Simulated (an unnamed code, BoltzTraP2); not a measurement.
**Mg2TeS (invented, CuAu-ordered zincblende type): deformation potentials from strained cells**

Wanted: volume and shear deformation potentials of Mg2TeS (invented, CuAu-ordered zincblende type), with elastic constants from the same runs. The cell was relaxed beforehand at this level; its volume lies 3.3 % under that of the starting entry.

Method: DFT LDA, scalar-relativistic, plane waves, PAW, in the unnamed code.

### Step 1. Set-up

It takes space group P-4m2 (No. 115, tetragonal). Conventional cell: a = 4.245 Å, b = 4.245 Å, c = 5.908 Å, α = 90.00°, β = 90.00°, γ = 90.00°. S has 4 Mg at 2.47 Å nearest. Te has 4 Mg at 2.71 Å nearest. Nearest to Mg lie 2 S at 2.47 Å and 2 Te at 2.71 Å. Farther neighbours and most contacts between anions are not listed.

### Step 2. Tighter thresholds

The runs that follow take small differences, which need a base closer to rest than an ordinary relaxation gives.

File input.yaml:

```yaml
crystal:
  lattice:
    - [4.2449765062, 0.0, 0.0]
    - [0.0, 4.2449765062, 0.0]
    - [0.0, 0.0, 5.9084886323]
  atoms:
    - { symbol: S, position: [0.0, 0.0, 0.0] }
    - { symbol: Te, position: [0.5, 0.5, 0.5] }
    - { symbol: Mg, position: [0.0, 0.5, 0.213740552] }
    - { symbol: Mg, position: [0.5, 0.0, 0.786259448] }
kpoints:
  mp_grid: { grid: [6, 6, 6] }
hamiltonian:
  xc: lda
scf:
  occupations: { method: fixed }
output:
  forces: true
  stress: true
  eigenvalues: true
  write_density: true
  write_potential: true
  elf: true
  volumetric_format: npy
relax:
  adjacent_minimum: "off"
  f_tol: 0.001
  max_steps: 60
  cell: { stress_tol: 0.01 }
```

On the command line:

```console
dft run input.yaml --threads 2 --pin off --max-ram 5120MiB --backend cpu --events-out ev --progress --plain --runs-dir out
```

Numbers of over 12 decimals in the logs are rounded to 6 here.

What it wrote:

```text
Engine: dft, x86_64-unknown-linux-gnu
Pseudopotentials: kind: paw
Pseudopotential: S, paw, valence charge 6, recommended cutoff 420 eV (normal), S.paw
Pseudopotential: Te, paw, valence charge 16, recommended cutoff 420 eV (normal), Te.paw
Pseudopotential: Mg, paw, valence charge 10, recommended cutoff 420 eV (normal), Mg.paw
Functional definition: SPW92
  exchange = slater_x
  correlation = pw_c
[...]
F+E_penalty+E_count = -11504.30808856 eV   max|allowed force component| = 2.766e-4 eV/Å   (the final SCF, on the basis selected at the relaxed cell)
  cell:  # Å, volume = 106.4891 Å³
    - [4.249371, 0.0, 0]
    - [0.0, 4.249371, 0.0]
    - [0, 0.0, 5.897337]
  atoms:
    - { symbol: S, position: [0, 0.0, 0] }
    - { symbol: Te, position: [0.5, 0.5, 0.5] }
    - { symbol: Mg, position: [0, 0.5, 0.213702] }
    - { symbol: Mg, position: [0.5, 0.0, 0.786298] }
[key lines of the parts left out:]
SCF converged after 5 iterations
Free energy (F): -11504.308089 eV
Fermi energy:    4.619843 eV
P = ⅓ Tr σ = -0.0019 GPa (-0.019 kbar)
```

Wall time 32 s (2 threads of AMD EPYC 7R13 (Zen 3), shared host); peak memory 0.43 GiB.

Step by step:

```
step  energy less that of the first step (eV)  largest force component (eV/Å)  pressure (GPa)  volume (Å³)
   1                                   0.0000                          0.0044            0.01       106.47
   2                                   0.0000                          0.0024            0.01       106.47
   3                                   0.0000                          0.0011           -0.01       106.50
   4                                   0.0000                          0.0003            0.00       106.49
  5*                                   0.0000                          0.0003            0.00       106.49
```

Relaxation steps marked * repeat the geometry before them on a plane-wave basis chosen anew for their cell, so energy and pressure can jump there.

Forces are held to the 8 operations that the run works with; a distortion that breaks them can't arise in this run.

| conventional cell, symmetrised | before | after | change |
| --- | --- | --- | --- |
| a (Å) | 4.245 | 4.249 | +0.1 % |
| b (Å) | 4.245 | 4.249 | +0.1 % |
| c (Å) | 5.908 | 5.897 | -0.2 % |
| volume (Å³/atom) | 26.62 | 26.62 | +0.0 % |

Final coordinates:

```xyz
4
Lattice="4.2494 0.0000 0.0000 0.0000 4.2494 0.0000 0.0000 0.0000 5.8973" Properties=species:S:1:pos:R:3 pbc="T T T"
S     0.0000    0.0000    0.0000
Te    2.1247    2.1247    2.9487
Mg    0.0000    2.1247    1.2603
Mg    2.1247    0.0000    4.6371
```

This step gave:

```yaml
free_energy: -11504.3081 eV
pressure: -0.001898 GPa
energy_per_atom: -2876.0770 eV
volume_per_atom: 26.62 Å³
vbm_k: 0, -0.5, -0.5
cbm_k: 0, 0, 0
gap_on_the_ground_state_mesh: 1.598 eV
direct_gap_on_the_ground_state_mesh: 1.672 eV
```

### Step 3. Curvature at the band edges

Central differences along 13 directions give the curvature at each extremum. Two step lengths are used, which the caption names.

File input.yaml:

```yaml
crystal:
  lattice:
    - [4.2493709226, 0.0, 0.0]
    - [0.0, 4.2493709226, 0.0]
    - [0.0, 0.0, 5.8973365061]
  atoms:
    - { symbol: S, position: [0.0, 0.0, 0.0] }
    - { symbol: Te, position: [0.5, 0.5, 0.5] }
    - { symbol: Mg, position: [0.0, 0.5, 0.213701923] }
    - { symbol: Mg, position: [0.5, 0.0, 0.786298077] }
kpoints:
  mp_grid: { grid: [6, 6, 6] }
hamiltonian:
  xc: lda
scf:
  occupations: { method: gaussian, width: 0.01 }
  n_extra_bands: 10
output:
  eigenvalues: true
  eigenstates:
    kpoints:
      - [0.0, 0.0, 0.0]
      - [0.005410467, 0.0, 0.0]
      - [0.0, 0.005410467, 0.0]
      - [0.0, 0.0, 0.007508722]
      - [0.003825778, 0.003825778, 0.0]
      - [0.003825778, -0.003825778, 0.0]
      - [0.003825778, 0.0, 0.005309468]
      - [0.003825778, 0.0, -0.005309468]
      [... 204 more points cut here ...]
checkpoint:
  read: start.run
  write: ck
  compress: false
  write_wavefunctions: false
  write_every: 100000
```

What it wrote:

```text
[...]
Crystal: 4 atoms, lattice volume = 106.489 Å³
Basis set: ecut = 420 eV, 2051 PW (Γ)
Bands: 31, of which v1, the nominal top of the filled ones, is band 21 counted from 1 (20 counted from 0)
Symmetry: 8 space group operations
[...]
k-points: 40 of 216 (time reversal used)
[...]
--- Band table (eV; the first three rows and the last of 40) ---
  k-point 0: bands = [... 17 lower, 2.4244, 4.0982, 4.5456, 4.5456, 6.2174, 7.8948, 8.3629, 10.7128, ... 6 higher]
  k-point 1: bands = [... 17 lower, 2.4548, 3.6538, 4.4734, 4.4734, 6.7042, 8.1615, 8.4690, 10.4380, ... 6 higher]
  k-point 2: bands = [... 17 lower, 2.5211, 2.8725, 4.3271, 4.3271, 7.5751, 8.7465, 8.8294, 9.8059, ... 6 higher]
  k-point 39: bands = [... 17 lower, 2.3021, 2.3021, 2.4111, 2.7067, 9.0429, 9.1182, 10.4243, 10.4243, ... 6 higher]
[key lines of the parts left out:]
SCF converged after 2 iterations
Free energy (F): -11504.308089 eV
Fermi energy:    5.418668 eV
```

Wall time 42 s (2 threads); peak memory 0.61 GiB.

This step gave:

```yaml
gap: 1.598 eV
least_direct_gap_at_the_extrema: 1.672 eV
```

Principal masses from central differences at 0.008 and 0.03 1/Å; none where several bands meet, where no mass tensor could be fitted or where the gap at the point is too small for a parabola. Band extrema:

| band | point | k1 | k2 | k3 | valleys in the zone | degeneracy | E - E_VBM (eV) | direct gap there (eV) | m1 (m_e) | m2 (m_e) | m3 (m_e) | DOS mass of one valley (m_e) | conductivity mass (m_e) | non-parabolicity (1/eV) |
| --- | --- | --- | --- | --- | --- | --- | --- | --- | --- | --- | --- | --- | --- | --- |
| conduction | Γ | 0 | 0 | 0 | 1 | 1 | 1.598 | 1.672 | 0.198 | 0.279 | 0.279 | 0.249 | 0.245 | - |
| conduction | M | -0.5 | -0.5 | 0 | 1 | 1 | 2.152 | 3.497 | 0.248 | 0.476 | 0.476 | 0.383 | 0.365 | - |
| valence | R | 0 | -0.5 | -0.5 | 2 | 1 | 0 | 2.882 | 0.211 | 2.03 | 6.86 | 1.43 | 0.558 | - |
| valence | (0,0.3,0) | 0 | 0.3006 | 0 | 4 | 1 | -0.0545 | 3.062 | 0.264 | 5.6 | 16.8 | 2.92 | 0.746 | - |

The refined gap is 1.598 eV, within a few meV of the value on the ground-state mesh. Spin–orbit coupling is left out, and with these heavy atoms it can move the edges and change the masses.

### Step 4. Strained cell: uniform, +0.5 %

Uniform scaling of the cell gives the volume potentials and the stiffness against it.

The cell differs from the one that the last finished run ended in (a 4.249 → 4.271 Å, b 4.249 → 4.271 Å, c 5.897 → 5.927 Å).

File input.yaml:

```yaml
crystal:
  lattice:
    - [4.2706177772, 0.0, 0.0]
    - [0.0, 4.2706177772, 0.0]
    - [0.0, 0.0, 5.9268231886]
  atoms:
    - { symbol: S, position: [0.0, 0.0, 0.0] }
    - { symbol: Te, position: [0.5, 0.5, 0.5] }
    - { symbol: Mg, position: [0.0, 0.5, 0.213701923] }
    - { symbol: Mg, position: [0.5, 0.0, 0.786298077] }
kpoints:
  mp_grid: { grid: [6, 6, 4] }
hamiltonian:
  xc: lda
scf:
  occupations: { method: gaussian, width: 0.01 }
  n_extra_bands: 7
output:
  forces: true
  stress: true
  eigenvalues: true
  eigenstates:
    kpoints: [[0.0, 0.0, 0.0], [0.5, 0.5, 0.0], [0.0, 0.5, 0.5], [0.5, 0.0, 0.5]]
  write_potential: true
  volumetric_format: npy
relax:
  adjacent_minimum: "off"
  f_tol: 0.002
  max_steps: 30
```

What it wrote:

```text
[...]
k-point 29: bands = [... 17 lower, 2.1948, 2.1948, 2.3055, 2.5957, 8.8919, 8.9676, 10.2198, 10.2198, ... 3 higher]
--- Relaxed structure (3 steps of the walk, 3 accepted, 0 SCFs on fresh bases) ---
  F+E_penalty+E_count = -11504.30441464 eV   max|allowed force component| = 4.362e-6 eV/Å
  atoms:
    - { symbol: S, position: [0, 0.0, 0.0] }
    - { symbol: Te, position: [0.5, 0.5, 0.500000] }
    - { symbol: Mg, position: [0, 0.5, 0.214004] }
    - { symbol: Mg, position: [0.5, 0.0, 0.785996] }
[key lines of the parts left out:]
SCF converged after 4 iterations
Free energy (F): -11504.304415 eV
Fermi energy:    5.260413 eV
P = ⅓ Tr σ = -0.7022 GPa (-7.022 kbar)
```

Wall time 19 s (2 threads); peak memory 0.42 GiB; 36 s of CPU time.

Hardly anything moved in the relaxation; the energy changed by under 0.2 meV an atom.

From the run's Fermi level; bands 1 to 21 are filled. Levels at the listed points:

| k1 | k2 | k3 | band 19 (eV) | band 20 (eV) | band 21 (eV) | band 22 (eV) | band 23 (eV) | band 24 (eV) |
| --- | --- | --- | --- | --- | --- | --- | --- | --- |
| 0 | 0 | 0 | -1.303 | -0.8653 | -0.8653 | 0.7944 | 2.461 | 2.949 |
| 0.5 | 0.5 | 0 | -2.357 | -2.357 | -2.113 | 1.392 | 2.187 | 3.093 |
| 0 | 0.5 | 0.5 | -1.713 | -1.608 | -0.7944 | 2.064 | 3.232 | 4.669 |
| 0.5 | 0 | 0.5 | -1.713 | -1.608 | -0.7944 | 2.064 | 3.232 | 4.669 |

The pressure is -0.70 GPa.

### Step 5. Strained cell: uniform, -0.5 %

The same strain reversed: the difference of the two runs gives the linear term.

The cell differs from the one that the last finished run ended in (a 4.271 → 4.228 Å, b 4.271 → 4.228 Å, c 5.927 → 5.868 Å).

Changes to input.yaml since step 4:

```diff
@@ -2,5 +2,5 @@
   lattice:
-    - [4.2706177772, 0.0, 0.0]
-    - [0.0, 4.2706177772, 0.0]
-    - [0.0, 0.0, 5.9268231886]
+    - [4.2281240679, 0.0, 0.0]
+    - [0.0, 4.2281240679, 0.0]
+    - [0.0, 0.0, 5.8678498235]
   atoms:
```

What it wrote:

```text
[...]
Crystal: 4 atoms, lattice volume = 104.900 Å³
Basis set: ecut = 420 eV, 1999 PW (Γ)
Bands: 28, of which v1, the nominal top of the filled ones, is band 21 counted from 1 (20 counted from 0)
Symmetry: 8 space group operations
[...]
k-points: 30 of 144 (time reversal used)
[...]
k-point 29: bands = [... 17 lower, 2.4118, 2.4118, 2.5192, 2.8200, 9.1968, 9.2719, 10.6310, 10.6310, ... 3 higher]
--- Relaxed structure (3 steps of the walk, 3 accepted, 0 SCFs on fresh bases) ---
  F+E_penalty+E_count = -11504.30433464 eV   max|allowed force component| = 1.669e-5 eV/Å
  atoms:
    - { symbol: S, position: [0, 0.0, 0.0] }
    - { symbol: Te, position: [0.5, 0.5, 0.5] }
    - { symbol: Mg, position: [0, 0.5, 0.213397] }
    - { symbol: Mg, position: [0.5, 0.0, 0.786603] }
[key lines of the parts left out:]
SCF converged after 3 iterations
Free energy (F): -11504.304335 eV
Fermi energy:    5.578976 eV
P = ⅓ Tr σ = 0.7464 GPa (7.464 kbar)
```

It took 16 s on 2 threads; peak memory 0.41 GiB; 31 s of CPU time.

No atom moved by 0.005 Å in the relaxation.

From the run's Fermi level; bands 1 to 21 are filled. Levels at the listed points:

```csv
k1,k2,k3,band 19 (eV),band 20 (eV),band 21 (eV),band 22 (eV),band 23 (eV),band 24 (eV)
0,0,0,-1.337,-0.8795,-0.8795,0.8018,2.495,2.94
0.5,0.5,0,-2.429,-2.429,-2.172,1.315,2.128,3.084
0,0.5,0.5,-1.764,-1.649,-0.8019,2.103,3.306,4.65
0.5,0,0.5,-1.764,-1.649,-0.8019,2.103,3.306,4.65
```

The pressure is 0.75 GPa.

### Step 6. Strained cell: along x, +0.5 %

A stretch along x gives the potentials and stresses for that axis.

The cell differs from the one that the last finished run ended in (a 4.228 → 4.271 Å, b 4.228 → 4.249 Å, c 5.868 → 5.897 Å).

Changes to input.yaml since step 5:

```diff
@@ -2,5 +2,5 @@
   lattice:
-    - [4.2281240679, 0.0, 0.0]
-    - [0.0, 4.2281240679, 0.0]
-    - [0.0, 0.0, 5.8678498235]
+    - [4.2706177772, 0.0, 0.0]
+    - [0.0, 4.2493709226, 0.0]
+    - [0.0, 0.0, 5.8973365061]
   atoms:
```

What it wrote:

```text
[...]
Crystal: 4 atoms, lattice volume = 107.022 Å³
Basis set: ecut = 420 eV, 2087 PW (Γ)
Bands: 28, of which v1, the nominal top of the filled ones, is band 21 counted from 1 (20 counted from 0)
Symmetry: 4 space group operations
[...]
k-points: 48 of 144 (time reversal used)
[...]
--- Relaxed structure (5 steps of the walk, 5 accepted, 0 SCFs on fresh bases) ---
  F+E_penalty+E_count = -11504.30735055 eV   max|allowed force component| = 1.019e-5 eV/Å
  atoms:
    - { symbol: S, position: [0.0, 0.0, -0.000531207] }
    - { symbol: Te, position: [0.5, 0.500000, 0.499519] }
    - { symbol: Mg, position: [0.0, 0.500000, 0.214187] }
    - { symbol: Mg, position: [0.5, 0.0, 0.786825] }
[key lines of the parts left out:]
SCF converged after 3 iterations
Free energy (F): -11504.307351 eV
Fermi energy:    5.370006 eV
P = ⅓ Tr σ = -0.2463 GPa (-2.463 kbar)
```

Wall time 37 s (2 threads); peak memory 0.46 GiB.

Hardly anything moved in the relaxation; the energy changed by under 0.2 meV an atom.

From the run's Fermi level; bands 1 to 21 are filled. Levels at the listed points:

```csv
k1,k2,k3,band 19 (eV),band 20 (eV),band 21 (eV),band 22 (eV),band 23 (eV),band 24 (eV)
0,0,0,-1.314,-0.899,-0.8595,0.7921,2.462,2.931
0.5,0.5,0,-2.385,-2.377,-2.135,1.364,2.167,3.087
0,0.5,0.5,-1.731,-1.623,-0.828,2.054,3.24,4.625
0.5,0,0.5,-1.723,-1.621,-0.7921,2.084,3.264,4.669
```

### Step 7. Strained cell: along x, -0.5 %

The opposite sign, so that central differences cancel the even orders.

The cell differs from the one that the last finished run ended in (a 4.271 → 4.228 Å).

Changes to input.yaml since step 6:

```diff
@@ -2,3 +2,3 @@
   lattice:
-    - [4.2706177772, 0.0, 0.0]
+    - [4.2281240679, 0.0, 0.0]
     - [0.0, 4.2493709226, 0.0]
```

What it wrote:

```text
[...]
Crystal: 4 atoms, lattice volume = 105.957 Å³
Basis set: ecut = 420 eV, 2047 PW (Γ)
Bands: 28, of which v1, the nominal top of the filled ones, is band 21 counted from 1 (20 counted from 0)
Symmetry: 4 space group operations
[...]
k-points: 48 of 144 (time reversal used)
[...]
k-point 47: bands = [... 17 lower, 2.3330, 2.3449, 2.4443, 2.7477, 9.0805, 9.1584, 10.4735, 10.5040, ... 3 higher]
--- Relaxed structure (5 steps of the walk, 5 accepted, 0 SCFs on fresh bases) ---
  F+E_penalty+E_count = -11504.30736025 eV   max|allowed force component| = 6.735e-5 eV/Å
  atoms:
    - { symbol: S, position: [0.0, 0.0, 0.000548452] }
    - { symbol: Te, position: [0.5, 0.5, 0.500484] }
    - { symbol: Mg, position: [0.0, 0.5, 0.213203] }
    - { symbol: Mg, position: [0.5, 0.0, 0.785764] }
[key lines of the parts left out:]
SCF converged after 3 iterations
Free energy (F): -11504.307360 eV
Fermi energy:    5.485983 eV
P = ⅓ Tr σ = 0.2473 GPa (2.473 kbar)
```

Run time: 40 s. Hardware: 2 threads; peak memory 0.45 GiB.

Hardly anything moved in the relaxation; the energy changed by under 0.2 meV an atom.

From the run's Fermi level; bands 1 to 21 are filled. Levels at the listed points:

| k1 | k2 | k3 | band 19 (eV) | band 20 (eV) | band 21 (eV) | band 22 (eV) | band 23 (eV) | band 24 (eV) |
| --- | --- | --- | --- | --- | --- | --- | --- | --- |
| 0 | 0 | 0 | -1.345 | -0.9047 | -0.8639 | 0.7865 | 2.47 | 2.942 |
| 0.5 | 0.5 | 0 | -2.428 | -2.42 | -2.169 | 1.325 | 2.13 | 3.062 |
| 0 | 0.5 | 0.5 | -1.765 | -1.653 | -0.7865 | 2.093 | 3.278 | 4.677 |
| 0.5 | 0 | 0.5 | -1.773 | -1.655 | -0.8234 | 2.063 | 3.255 | 4.631 |

### Step 8. Strained cell: along z, +0.5 %

A stretch along z gives the potentials and stresses for that axis.

The cell differs from the one that the last finished run ended in (a 4.228 → 4.249 Å, c 5.897 → 5.927 Å).

Changes to input.yaml since step 7:

```diff
@@ -2,5 +2,5 @@
   lattice:
-    - [4.2281240679, 0.0, 0.0]
+    - [4.2493709226, 0.0, 0.0]
     - [0.0, 4.2493709226, 0.0]
-    - [0.0, 0.0, 5.8973365061]
+    - [0.0, 0.0, 5.9268231886]
   atoms:
```

What it wrote:

```text
[...]
Crystal: 4 atoms, lattice volume = 107.022 Å³
Basis set: ecut = 420 eV, 2075 PW (Γ)
Bands: 28, of which v1, the nominal top of the filled ones, is band 21 counted from 1 (20 counted from 0)
Symmetry: 8 space group operations
[...]
k-points: 30 of 144 (time reversal used)
[...]
k-point 29: bands = [... 17 lower, 2.2670, 2.2670, 2.3703, 2.6760, 8.9662, 9.0467, 10.3475, 10.3475, ... 3 higher]
--- Relaxed structure (3 steps of the walk, 3 accepted, 0 SCFs on fresh bases) ---
  F+E_penalty+E_count = -11504.30753405 eV   max|allowed force component| = 3.877e-6 eV/Å
  atoms:
    - { symbol: S, position: [0, 0.0, 0] }
    - { symbol: Te, position: [0.5, 0.5, 0.5] }
    - { symbol: Mg, position: [0, 0.5, 0.214038] }
    - { symbol: Mg, position: [0.5, 0.0, 0.785962] }
[key lines of the parts left out:]
SCF converged after 4 iterations
Free energy (F): -11504.307534 eV
Fermi energy:    5.375324 eV
P = ⅓ Tr σ = -0.2300 GPa (-2.300 kbar)
```

Run time: 19 s. Hardware: 2 threads; peak memory 0.42 GiB; 36 s of CPU time.

From the run's Fermi level; bands 1 to 21 are filled. Levels at the listed points:

| k1 | k2 | k3 | band 19 (eV) | band 20 (eV) | band 21 (eV) | band 22 (eV) | band 23 (eV) | band 24 (eV) |
| --- | --- | --- | --- | --- | --- | --- | --- | --- |
| 0 | 0 | 0 | -1.334 | -0.8705 | -0.8705 | 0.7896 | 2.467 | 2.96 |
| 0.5 | 0.5 | 0 | -2.4 | -2.4 | -2.146 | 1.354 | 2.151 | 3.069 |
| 0 | 0.5 | 0.5 | -1.755 | -1.641 | -0.7896 | 2.072 | 3.246 | 4.676 |
| 0.5 | 0 | 0.5 | -1.755 | -1.641 | -0.7896 | 2.072 | 3.246 | 4.676 |

[end of part 1 of 2]

[Launcher and loader lines and one remark on files are left out of these logs.]

[Logs are printed without paths, hosts, clocks, repeated set-up lines and the standing remarks that a program may print on its own settings, such as how far it seeks lower states.]

[Hosts, paths, dates, database ids (printed as entryN), source tags and the programs' standing remarks are cut or masked in the printed files.]
